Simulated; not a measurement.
## Simulated STM of OH on Pd(100), top site

Wanted: filled- and empty-state images of OH on Pd(100), top site.

Method: plane-wave DFT, PBE-D3(BJ), built-in PAW, in the first sound run; inputs show where later runs differ.

This is a report of a sequence of runs, with most program output left out.

## 1. The starting structure

The cell holds 29 atoms: 27 Pd, 1 O and 1 H. Cell: a = 8.252 Å, b = 8.252 Å, c = 23.769 Å, α = 90.0°, β = 90.0°, γ = 90.0°. Vacuum lies along c.

## 2. Relaxing the slab

The structure is relaxed first, because levels and dipoles at a surface follow the positions of the outer atoms.

Input file input.yaml:

```yaml
crystal:
  lattice:
    - [8.2519361364, 0.0, 0.0]
    - [0.0, 8.2519361364, 0.0]
    - [0.0, 0.0, 23.76907]
  atoms:
    - { symbol: Pd, position: [0.0, 0.0, 0.3576075968] }
    - { symbol: Pd, position: [0.0, 0.33333333, 0.3576075968] }
    - { symbol: Pd, position: [0.0, 0.66666667, 0.3576075968] }
    - { symbol: Pd, position: [0.33333333, 0.0, 0.3576075968] }
    - { symbol: Pd, position: [0.33333333, 0.33333333, 0.3576075968] }
    - { symbol: Pd, position: [0.33333333, 0.66666667, 0.3576075968] }
    - { symbol: Pd, position: [0.66666667, 0.0, 0.3576075968] }
    - { symbol: Pd, position: [0.66666667, 0.33333333, 0.3576075968] }
[... 17 atom lines left out ...]
    - { symbol: Pd, position: [0.66666667, 0.33333333, 0.5212656616] }
    - { symbol: Pd, position: [0.66666667, 0.66666667, 0.5212656616] }
    - { symbol: O, position: [0.0, 0.0, 0.6012014774] }
    - { symbol: H, position: [0.0, 0.0, 0.6423924032] }
kpoints:
  mp_grid: { grid: [4, 4, 1] }
hamiltonian:
  xc: pbe
  dispersion: d3bj
scf:
  occupations: { method: fermi_dirac, width: 0.1 }
  convergence: { dr2_threshold: 1.0e-08 }
efield:
  axis: 3
  dipole_correction: true
  ramp_position: 0.97
  ramp_width: 0.06
relax:
  f_tol: 0.015
  max_steps: 90
  constraints: [{ sites: [0, 1, 2, 3, 4, 5, 6, 7, 8] }]
output:
  write_potential: true
  write_density: true
  volumetric_format: npy
```

Started as:

```sh
dft run input.yaml --threads 4 --pin off --max-ram 12288MiB --backend cpu --events-out ev --progress --plain --runs-dir out
```

Wall time 8.4 min (4 threads of Arm Neoverse V2, shared host); peak memory 8.3 GiB.

This run has no spin polarisation although its electron count is odd.

The steps of the relaxation:

```tsv
step	energy less that of the first step (eV)	largest force component (eV/Å)
1	0.0000	1.6438
2	-0.0368	0.5146
3	-0.0419	0.0705
4	-0.0422	0.0306
5	-0.0422	0.0020
```

The run keeps the 8 symmetry operations that it works with, so distortions that break them were not tested.

The atoms that moved most (Å):

```tsv
atom	dx	dy	dz	length
O28	0.000	0.000	0.100	0.100
H29	0.000	0.000	0.085	0.085
Pd19	0.000	0.000	0.046	0.046
Pd20	0.000	0.018	0.014	0.023
Pd22	0.018	0.000	0.014	0.023
Pd25	-0.018	0.000	0.014	0.023
Pd21	0.000	-0.018	0.014	0.023
Pd10	-0.005	-0.005	0.012	0.014
```

This step gave:

* energy at zero smearing: -188847.1535 eV
* work function, upper face: 4.938 eV
* work function, lower face: 5.070 eV
* dipole along the normal: 0.04985 e·Å
* step between the vacuum levels: -0.1325 eV

The relaxation took 5 steps and lowered the energy by 0.042 eV; the largest force on the free atoms ends at 0.0020 eV/Å.

The work function of the upper face is 4.94 eV.

## 3. Band densities for the images

This step: plane-wave DFT, PBE-D3(BJ), built-in PAW; Tersoff-Hamann images.

In the Tersoff-Hamann model the current follows the density of the states between the Fermi level and the bias, at the tip's place. That density is a faint tail, so the mesh is dense, empty bands are added and converged tightly, and narrow windows give the spectrum.

Input file input.yaml:

```yaml
crystal:
  lattice:
    - [8.2519361364, 0.0, 0.0]
    - [0.0, 8.2519361364, 0.0]
    - [0.0, 0.0, 23.76907]
  atoms:
    - { symbol: Pd, position: [0.0, 0.0, 0.3576075968] }
    - { symbol: Pd, position: [0.0, 0.33333333, 0.3576075968] }
    - { symbol: Pd, position: [0.0, 0.66666667, 0.3576075968] }
    - { symbol: Pd, position: [0.33333333, 0.0, 0.3576075968] }
    - { symbol: Pd, position: [0.33333333, 0.33333333, 0.3576075968] }
    - { symbol: Pd, position: [0.33333333, 0.66666667, 0.3576075968] }
    - { symbol: Pd, position: [0.66666667, 0.0, 0.3576075968] }
    - { symbol: Pd, position: [0.66666667, 0.33333333, 0.3576075968] }
[... 17 atom lines left out ...]
    - { symbol: Pd, position: [0.6659801419, 0.3340198581, 0.5215022082] }
    - { symbol: Pd, position: [0.6659801419, 0.6659801419, 0.5215022082] }
    - { symbol: O, position: [0.0, 0.0, 0.605408401] }
    - { symbol: H, position: [0.0, 0.0, 0.6459851678] }
kpoints:
  mp_grid: { grid: [8, 8, 1] }
hamiltonian:
  xc: pbe
  dispersion: d3bj
scf:
  occupations: { method: fermi_dirac, width: 0.05 }
  convergence: { dr2_threshold: 1.0e-09 }
  n_extra_bands: 52
efield:
  axis: 3
  dipole_correction: true
  ramp_position: 0.97
  ramp_width: 0.06
output:
  band_densities:
    - { e_range: [-0.3, 0] }
    - { e_range: [-1.0, 0] }
    - { e_range: [-2.0, 0] }
    - { e_range: [0, 0.3] }
    - { e_range: [0, 1.0] }
    - { e_range: [0, 2.0] }
    - { e_range: [-2.0, -1.8] }
    - { e_range: [-1.8, -1.6] }
    - { e_range: [-1.6, -1.4] }
    - { e_range: [-1.4, -1.2] }
    - { e_range: [-1.2, -1.0] }
    - { e_range: [-1.0, -0.8] }
    - { e_range: [-0.8, -0.6] }
    - { e_range: [-0.6, -0.4] }
    - { e_range: [-0.4, -0.2] }
    - { e_range: [-0.2, 0.0] }
    - { e_range: [0.0, 0.2] }
    - { e_range: [0.2, 0.4] }
    - { e_range: [0.4, 0.6] }
    - { e_range: [0.6, 0.8] }
    - { e_range: [0.8, 1.0] }
    - { e_range: [1.0, 1.2] }
    - { e_range: [1.2, 1.4] }
    - { e_range: [1.4, 1.6] }
    - { e_range: [1.6, 1.8] }
    - { e_range: [1.8, 2.0] }
  band_residual_tolerance: 0.0001
  dos: { projected: true, e_range: [-5, 4] }
  write_potential: true
  write_density: true
  volumetric_format: npy
basis:
  ecutwfc: "600 eV"
```

The job ended after 16 min (4 threads; peak memory 9.1 GiB).

This step gave:

```yaml
energy_at_zero_smearing: -188847.1268 eV
work_function_upper_face: 4.968 eV
work_function_lower_face: 5.094 eV
dipole_along_the_normal: 0.04741 e·Å
decay_constant_at_minus_0p3_v: 1.280 Å⁻¹
decay_constant_at_minus_1_v: 1.312 Å⁻¹
decay_constant_at_minus_2_v: 1.331 Å⁻¹
decay_constant_at_plus_0p3_v: 1.236 Å⁻¹
decay_constant_at_plus_1_v: 1.192 Å⁻¹
decay_constant_at_plus_2_v: 1.030 Å⁻¹
step_between_the_vacuum_levels: -0.1260 eV
```

Tip height over the top atom over a1 and a2. Constant current at the density 1.610e-06 e/Å^3, sample bias +2 V.

Ten even steps from '0' (3.25 Å) to '9' (4.02 Å):
```
999876432100000123467899
998765431000000013456789
887765321000000012356778
776654321000000012345667
665543210000000001234556
444332110000000001123344
333221100000000000112233
221110000000000000001112
110000000000000000000001
000000000000000000000000
000000000000000000000000
000000000000000000000000
000000000000000000000000
000000000000000000000000
110000000000000000000001
221110000000000000001112
333221100000000000112233
444332110000000001123344
665543210000000001234556
776654321000000012345667
887765321000000012356778
998765431000000013456789
999876432100000123467899
999876432100000123467899
```
Columns: a1 from 0 to 0.958; rows upwards: a2 from 0 to 0.958.

Tip height over the top atom over a1 and a2. Constant current at the density 6.127e-08 e/Å^3, sample bias -0.3 V.

Values in Å, 12 rows by 16 columns, each cell a mean:
```
3.99 3.97 3.89 3.78 3.61 3.45 3.26 3.17 3.15 3.19 3.33 3.49 3.68 3.81 3.93 3.98
3.90 3.87 3.79 3.69 3.52 3.37 3.21 3.14 3.12 3.15 3.26 3.40 3.59 3.71 3.83 3.88
3.72 3.70 3.62 3.52 3.37 3.25 3.15 3.11 3.09 3.11 3.18 3.28 3.43 3.54 3.65 3.71
3.48 3.46 3.39 3.32 3.22 3.15 3.10 3.08 3.08 3.09 3.12 3.17 3.26 3.34 3.42 3.47
3.26 3.25 3.20 3.16 3.12 3.10 3.08 3.07 3.07 3.07 3.08 3.10 3.14 3.17 3.22 3.25
3.16 3.15 3.13 3.11 3.09 3.08 3.07 3.07 3.07 3.07 3.07 3.08 3.09 3.11 3.14 3.15
3.19 3.18 3.15 3.12 3.10 3.08 3.07 3.07 3.07 3.07 3.08 3.09 3.11 3.13 3.16 3.18
3.36 3.34 3.29 3.23 3.16 3.12 3.09 3.08 3.07 3.08 3.10 3.13 3.19 3.24 3.31 3.35
3.61 3.58 3.51 3.42 3.29 3.20 3.12 3.09 3.08 3.10 3.15 3.22 3.34 3.44 3.54 3.59
3.82 3.79 3.71 3.61 3.45 3.31 3.18 3.12 3.11 3.13 3.22 3.34 3.51 3.64 3.75 3.80
3.95 3.93 3.85 3.74 3.57 3.41 3.24 3.16 3.14 3.17 3.30 3.45 3.64 3.77 3.89 3.94
4.01 3.99 3.91 3.80 3.63 3.46 3.28 3.18 3.15 3.20 3.34 3.50 3.70 3.83 3.95 4.00
```
Columns: a1 from 0 to 0.958; rows upwards: a2 from 0 to 0.958.

Tip height over the top atom over a1 and a2. Constant current at the density 1.412e-07 e/Å^3, sample bias -1 V.

Ten even steps from '_' (3.07 Å) to '@' (4.01 Å):
```
@@@@@@%%%%##**++--::..______..::--++**##%%%%@@@@
@@@@@@%%####**==--::..______..::--==**####%%@@@@
@@%%%%%%##**++==--....______....--==++**##%%%%%%
%%%%####**++==--::..__________..::--==++**####%%
######**++++==--::..__________..::--==++++**####
******++====--::..______________..::--====++****
++++====----::....______________....::----====++
--------::::....__________________....::::------
::::::......__________________________......::::
........__________________________________......
________________________________________________
________________________________________________
________________________________________________
........__________________________________......
::::::......__________________________......::::
--------::::....__________________....::::------
++++====----::....______________....::----====++
******++====--::..______________..::--====++****
######**++++==--::..__________..::--==++++**####
%%%%####**++==--::..__________..::--==++**####%%
@@%%%%%%##**++==--....______....--==++**##%%%%%%
@@@@@@%%####**==--::..______..::--==**####%%@@@@
@@@@@@%%%%##**++--::..______..::--++**##%%%%@@@@
@@@@@@@@%%##**++--::..______..::--++**##%%@@@@@@
```
Columns: a1 from 0 to 0.958; rows upwards: a2 from 0 to 0.958.

Tip height over the top atom over a1 and a2. Constant current at the density 1.912e-07 e/Å^3, sample bias -2 V.

Values in Å, 12 rows by 16 columns, each cell a mean:
```
3.98 3.95 3.87 3.77 3.60 3.45 3.26 3.16 3.13 3.18 3.33 3.49 3.68 3.80 3.91 3.96
3.88 3.86 3.78 3.68 3.52 3.37 3.22 3.14 3.12 3.15 3.27 3.41 3.59 3.71 3.82 3.87
3.71 3.69 3.61 3.52 3.38 3.27 3.16 3.11 3.10 3.12 3.20 3.30 3.44 3.55 3.65 3.70
3.48 3.46 3.40 3.33 3.24 3.17 3.12 3.10 3.09 3.10 3.14 3.19 3.27 3.35 3.43 3.47
3.26 3.24 3.21 3.18 3.14 3.11 3.09 3.09 3.08 3.09 3.10 3.12 3.15 3.18 3.23 3.25
3.14 3.13 3.12 3.11 3.10 3.09 3.08 3.08 3.08 3.08 3.09 3.09 3.10 3.11 3.13 3.14
3.18 3.17 3.15 3.13 3.11 3.10 3.09 3.08 3.08 3.08 3.09 3.10 3.12 3.13 3.16 3.17
3.36 3.35 3.30 3.24 3.18 3.14 3.10 3.09 3.09 3.09 3.12 3.15 3.20 3.26 3.32 3.35
3.60 3.58 3.51 3.43 3.31 3.22 3.14 3.10 3.09 3.11 3.17 3.24 3.36 3.45 3.54 3.59
3.81 3.78 3.70 3.61 3.45 3.32 3.19 3.13 3.11 3.14 3.24 3.36 3.52 3.63 3.74 3.79
3.94 3.91 3.83 3.73 3.57 3.42 3.24 3.15 3.12 3.17 3.31 3.45 3.64 3.76 3.87 3.92
3.99 3.97 3.89 3.79 3.62 3.46 3.27 3.17 3.14 3.19 3.34 3.50 3.69 3.82 3.93 3.98
```
Columns: a1 from 0 to 0.958; rows upwards: a2 from 0 to 0.958.

Density over a1 and a2. Constant height 3.5 Å over the top atom, sample bias +0.3 V.

Values in units of 1e-7 e/Å³, 12 rows by 16 columns, each cell a mean:
```
7.2 6.4 4.4 2.9 1.4 0.8 0.4 0.3 0.2 0.3 0.5 0.9 1.9 3.2 5.3 6.7
4.6 4.1 2.9 1.9 1.0 0.6 0.3 0.2 0.2 0.2 0.4 0.7 1.3 2.2 3.4 4.3
2.2 2.0 1.5 1.0 0.6 0.4 0.2 0.2 0.2 0.2 0.3 0.4 0.7 1.1 1.7 2.1
0.9 0.8 0.6 0.5 0.3 0.2 0.2 0.2 0.2 0.2 0.2 0.3 0.4 0.5 0.7 0.9
0.4 0.4 0.3 0.3 0.2 0.2 0.1 0.1 0.1 0.1 0.2 0.2 0.2 0.3 0.3 0.4
0.2 0.2 0.2 0.2 0.2 0.2 0.1 0.1 0.1 0.1 0.1 0.2 0.2 0.2 0.2 0.2
0.3 0.3 0.2 0.2 0.2 0.2 0.1 0.1 0.1 0.1 0.1 0.2 0.2 0.2 0.3 0.3
0.6 0.5 0.4 0.3 0.2 0.2 0.2 0.1 0.1 0.2 0.2 0.2 0.3 0.4 0.5 0.5
1.4 1.3 1.0 0.7 0.4 0.3 0.2 0.2 0.2 0.2 0.2 0.3 0.5 0.8 1.1 1.4
3.3 3.0 2.1 1.4 0.8 0.5 0.3 0.2 0.2 0.2 0.3 0.5 1.0 1.6 2.5 3.1
6.0 5.3 3.7 2.4 1.2 0.7 0.4 0.3 0.2 0.3 0.5 0.8 1.7 2.7 4.4 5.6
7.9 6.9 4.8 3.1 1.5 0.8 0.4 0.3 0.2 0.3 0.5 1.0 2.1 3.5 5.7 7.3
```
Columns: a1 from 0 to 0.958; rows upwards: a2 from 0 to 0.958.

The local density of states 4 A over the top atom by energy, zero at the Fermi level; values in e/(Å³ eV):

```tsv
energy (eV)	mean over the cell	over H (atom 29)	over O (atom 28)
-1.90	3.7e-9	1.9e-8	1.9e-8
-1.70	4.5e-9	2.3e-8	2.3e-8
-1.50	8.3e-9	2.3e-8	2.3e-8
-1.30	2.5e-8	8.3e-8	8.3e-8
-1.10	2.1e-8	1.0e-7	1.0e-7
-0.90	2.4e-8	1.3e-7	1.3e-7
-0.70	4.2e-8	1.4e-7	1.4e-7
-0.50	2.2e-8	6.8e-8	6.8e-8
-0.30	4.0e-8	1.2e-7	1.2e-7
-0.10	6.1e-8	2.5e-7	2.5e-7
0.10	1.1e-7	6.9e-7	6.9e-7
0.30	7.7e-8	4.8e-7	4.8e-7
0.50	6.4e-8	3.8e-7	3.8e-7
0.70	7.4e-8	3.4e-7	3.4e-7
0.90	1.0e-7	4.3e-7	4.3e-7
1.10	4.7e-7	1.3e-6	1.3e-6
1.30	5.4e-7	1.3e-6	1.3e-6
1.50	2.8e-7	8.5e-7	8.5e-7
1.70	5.4e-7	1.2e-6	1.2e-6
1.90	5.9e-7	1.4e-6	1.4e-6
```

States from -0.3 to 0 eV. The planar mean of the window's density by height over the top atom:

```tsv
height over the top atom (Å)	planar mean of the window's density (e/Å³)
1.50	1.2e-5
1.75	6.2e-6
2.00	3.2e-6
2.25	1.6e-6
2.50	8.4e-7
2.75	4.3e-7
3.00	2.2e-7
3.25	1.2e-7
3.50	6.1e-8
3.75	3.2e-8
4.00	1.7e-8
4.25	9.0e-9
4.50	4.7e-9
4.75	2.5e-9
5.00	1.3e-9
5.25	7.1e-10
5.50	3.8e-10
5.75	2.0e-10
6.00	1.0e-10
6.25	5.2e-11
6.50	2.5e-11
6.75	1.2e-11
```

Projected DOS per atom over height of the atomic layer and energy from the Fermi level. Layers: Pd9 Pd9 Pd9 O H from below.

Values in states/eV, 22 rows by 5 columns, each cell a mean:
```
0.01 0.02 0.01 0.03 0.09
0.01 0.02 0.01 0.03 0.07
0.01 0.02 0.01 0.03 0.05
0.02 0.03 0.02 0.03 0.04
0.03 0.03 0.03 0.04 0.04
0.03 0.04 0.04 0.05 0.03
0.03 0.04 0.04 0.07 0.04
0.06 0.08 0.07 0.10 0.03
0.28 0.15 0.29 0.13 0.02
1.70 1.83 1.71 0.81 0.03
1.96 2.38 2.13 1.09 0.01
2.65 2.21 2.48 1.44 0.01
2.98 1.35 2.91 0.89 0.01
2.55 1.30 2.45 0.95 0.01
2.19 1.20 1.87 0.84 0.00
2.60 2.30 2.57 1.10 0.01
2.03 1.40 2.12 1.01 0.00
1.42 1.72 1.44 1.16 0.00
1.20 1.81 1.25 0.39 0.00
1.36 2.93 1.44 0.19 0.01
1.11 3.02 1.22 0.15 0.01
0.19 0.51 0.20 0.03 0.01
```
Columns: height of the atomic layer (Å) from 8.5 to 15.4 (not evenly spaced); rows upwards: energy from the Fermi level (eV) from -4.97 to 3.92.

Band density in the ca plane at fractional y = 0.000, with atoms of Pd and O and H within 0.2 Å of it.

Ten steps, logarithmic in the rise over the least value, from '0' (0.00 Å⁻³) to '9' (0.65 Å⁻³), each cell a mean:
```
13689985100025999733785210000000000000000000
12467763000014777622564210000000000000000000
11233321011002333310232100000000000000000000
01111110011100111110011000000000000000000000
11234431001001344321000000000000000000000000
12467763100014777642100000000000000000000000
13589985100026899752100000000000000000000000
13589985100026999752100000000000000000000000
12567863100025788642100000000000000000000000
11334431001002444421000000000000000000000000
01111110010000111111000000000000000000000000
01222220011001232221000000000000000000000000
12456652000014666532100000000000000000000000
13578974100026898742100000000000000000000000
13589985100026999752100000000000000000000000
13578874100025888742100000000000000000000000
12356542000003555531000000000000000000000000
01222210011100222210000000000000000000000000
01222210011101222100121100000000000000000000
12355542001003555411443200000000000000000000
13578874100025888733785210000000000000000000
23689985200025899732784210000000000000000000
```
Columns run along c (16.0 Å, from fractional 0.29 to 0.96 of the cell), rows up along a (8.3 Å). Atoms in or near the plane, at fractional coordinates: Pd at (0.36, 0.00), Pd at (0.36, 0.33), Pd at (0.36, 0.67), Pd at (0.52, 0.00), Pd at (0.52, 0.34), Pd at (0.52, 0.66), O at (0.61, 0.00), H at (0.65, 0.00).

Band density in the ca plane at fractional y = 0.000, with atoms of Pd and O and H within 0.2 Å of it.

Ten steps, logarithmic in the rise over the least value, from '0' (0.0 Å⁻³) to '9' (1.6 Å⁻³), each cell a mean:
```
00002468998410013689972488521000000000000000
00001356775210112466651366421000000000000000
00001233332111111233320133210000000000000000
00001122211011110012210011100000000000000000
00001234443101110234432100000000000000000000
00001357776310002577763100000000000000000000
00002368998410003799974210000000000000000000
00002468998510003799975210000000000000000000
00001357786310002588764210000000000000000000
00001234443101111345442100000000000000000000
00000122211011110111221100000000000000000000
00001123332011110133322100000000000000000000
00001245665201101466653200000000000000000000
00001368897410003699874210000000000000000000
00002469998510003799985210000000000000000000
00001368887410002688864210000000000000000000
00001245654201101356642100000000000000000000
00001123221011110122221000000000000000000000
00001122221011110122210012110000000000000000
00001245554101111355530245310000000000000000
00001367887410012588861478521000000000000000
00012479998520013689972388421000000000000000
```
Columns run along c (16.0 Å, from fractional 0.23 to 0.90 of the cell), rows up along a (8.3 Å). Atoms in or near the plane, at fractional coordinates: Pd at (0.36, 0.00), Pd at (0.36, 0.33), Pd at (0.36, 0.67), Pd at (0.52, 0.00), Pd at (0.52, 0.34), Pd at (0.52, 0.66), O at (0.61, 0.00), H at (0.65, 0.00).

(Part 1 of 2 ends here.)

[Logs are printed without paths, hosts, clocks, repeated set-up lines and the standing remarks that a program may print on its own settings, such as how far it seeks lower states.]

[Hosts, paths, dates, database ids (printed as entryN), source tags and the programs' standing remarks are cut or masked in the printed files.]
